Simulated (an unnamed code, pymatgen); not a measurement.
# What cell gives these lines?

Radiation: neutrons of λ = 1.594 Å. One phase. It contains Sc and Na. Its calculated density is 1.48 g/cm³.

Calculated pattern (pymatgen): kinematic powder neutron diffraction, constant wavelength, bound coherent scattering lengths of natural elements, Lorentz factor 1/(sin² θ cos θ), nuclear scattering alone, no thermal factor. Listed are lines of intensity 0.5 or more between 10° and 75°, the first 28.

| 2θ (°) | I |
| --- | --- |
| 14.806 | 12.7 |
| 21.743 | 31.6 |
| 25.791 | 15.7 |
| 29.867 | 21.2 |
| 31.981 | 24.9 |
| 33.979 | 100.0 |
| 35.411 | 4.7 |
| 39.863 | 2.8 |
| 41.530 | 13.0 |
| 43.144 | 19.4 |
| 44.323 | 20.6 |
| 45.479 | 5.5 |
| 51.296 | 6.5 |
| 51.990 | 3.6 |
| 53.018 | 30.5 |
| 55.364 | 2.2 |
| 56.675 | 7.7 |
| 57.967 | 10.8 |
| 58.286 | 39.4 |
| 62.047 | 6.0 |
| 63.270 | 46.4 |
| 64.482 | 33.8 |
| 64.782 | 10.0 |
| 65.381 | 3.4 |
| 66.866 | 7.2 |
| 68.338 | 2.1 |
| 68.920 | 1.6 |
| 70.659 | 7.3 |

Q: What are the crystal system, the lattice parameters and the possible space groups?

The lines index on hexagonal axes, where 1/d² = 4(h² + hk + k²)/(3a²) + l²/c². Least squares over the listed lines gives 4/(3a²) = 0.026136 and 1/c² = 0.029868 Å⁻².

| 2θ (°) | 1/d² obs | hkl | 1/d² calc |
| --- | --- | --- | --- |
| 14.806 | 0.02614 | 100 | 0.02614 |
| 21.743 | 0.05600 | 101 | 0.05600 |
| 25.791 | 0.07841 | 110 | 0.07841 |
| 29.867 | 0.10455 | 200 | 0.10454 |
| 31.981 | 0.11947 | 002 | 0.11947 |
| 33.979 | 0.13441 | 201 | 0.13441 |
| 35.411 | 0.14561 | 102 | 0.14561 |
| 39.863 | 0.18295 | 210 | 0.18295 |
| 41.530 | 0.19788 | 112 | 0.19788 |
| 43.144 | 0.21281 | 211 | 0.21282 |
| 44.323 | 0.22401 | 202 | 0.22402 |
| 45.479 | 0.23522 | 300 | 0.23522 |
| 51.296 | 0.29494 | 103 | 0.29495 |
| 51.990 | 0.30242 | 212 | 0.30242 |

(The table shows the first 14 lines; the rest index alike.) Cell: a = 7.1425 Å, c = 5.7862 Å; volume 255.6 Å³.

In the true structure no condition holds for general hkl: the lattice is primitive. Further conditions: hhl: l=2n (conditions on zones mark glide planes, those on rows screw axes). Absences alone leave P31c, P-31c, P6_3mc, P-62c and P6_3/mmc; intensities must choose among them.

The cell's mass is ρV/1.6605 = 228 u, which 2 × Na3Sc (113.93 u each) matches.

The pattern was computed from this structure, Na3Sc, P6_3/mmc (no. 194):

```csv
site,atom,x,y,z
2d,Sc,1/3,2/3,3/4
6h,Na,0.8307,0.6614,3/4
```

The structure is made up (other elements in a known structure type) and was relaxed with DFT (PBE) in that symmetry; it need not be stable.

Measured cost of the runs behind these results (Na3Sc), all on 4 threads of Intel Xeon Platinum 8488C (Sapphire Rapids), shared host:

| program | run | level | atoms | k-mesh | cutoff | wall time |
| --- | --- | --- | --- | --- | --- | --- |
| pymatgen | neutron powder pattern | – | – | – | – | 1.3 s |
| unnamed code | cell relaxation | PBE | 8 | 5×5×5 | 420 eV | 10 s |

[Logs are printed without paths, hosts, clocks, repeated set-up lines and the standing remarks that a program may print on its own settings, such as how far it seeks lower states.]

[A formula made up here can match a known compound.]
